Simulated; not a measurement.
```
! title: Pd(111) + 1 layer Ru(0001) / 4.0 Å vacuum / Pd(111) under bias
! method: plane-wave DFT, PBE, PAW files; density and current solved under bias between two reservoirs (Landauer), atoms on ideal sites; PAW set soft_1 (and 2 further levels or steps)
! program: unnamed code
! settings of one run: cutoff 420 eV, 8×8×1 k-mesh, Fermi-Dirac occupations, smearing width 0.1 eV, lead face Pd(111), overlayer Ru(0001), overlayer layers 1, gap 4 A, plane to plane, PAW set soft 1
! cost: 2 runs, 49 min in all on 4 threads of Arm Neoverse V1, shared host (the runs of this entry)
! notes: The program’s warnings: xc potential rough in thin density. On every other k-point the current differs by up to 5.6 % (at -0.5 V), a sign, though no proof, that the mesh serves.
! conductance at 0 V: 2.7e14 S/m²
! current density at -1 V: -2.50e14 A/m²
! current density at -0.5 V: -1.31e14 A/m²
! current density at 0.5 V: 1.41e14 A/m²
! current density at 1 V: 3.00e14 A/m²
! voltage drop at 1 V: 0.909 V
CELL_PARAMETERS angstrom
2.75050 0.00000 0.00000
-1.37525 2.38201 0.00000
0.00000 0.00000 65.07439
ATOMIC_POSITIONS crystal
Pd 0.00000 0.00000 0.10757
Pd 0.33333 0.66667 0.14208
Pd 0.66667 0.33333 0.17659
Pd 0.00000 0.00000 0.21110
Pd 0.33333 0.66667 0.24561
Pd 0.66667 0.33333 0.28012
Pd 0.00000 0.00000 0.31463
Pd 0.33333 0.66667 0.34915
Pd 0.66667 0.33333 0.38366
Pd 0.00000 0.00000 0.41817
Pd 0.33333 0.66667 0.45268
Ru 0.66667 0.33333 0.48585
Pd 0.33333 0.66667 0.54732
Pd 0.66667 0.33333 0.58183
Pd 0.00000 0.00000 0.61634
Pd 0.33333 0.66667 0.65085
Pd 0.66667 0.33333 0.68537
Pd 0.00000 0.00000 0.71988
Pd 0.33333 0.66667 0.75439
Pd 0.66667 0.33333 0.78890
Pd 0.00000 0.00000 0.82341
Pd 0.33333 0.66667 0.85792
Pd 0.66667 0.33333 0.89243
```

[Logs are printed without paths, hosts, clocks, repeated set-up lines and the standing remarks that a program may print on its own settings, such as how far it seeks lower states.]

[Hosts, paths, dates, database ids (printed as entryN), source tags and the programs' standing remarks are cut or masked in the printed files.]
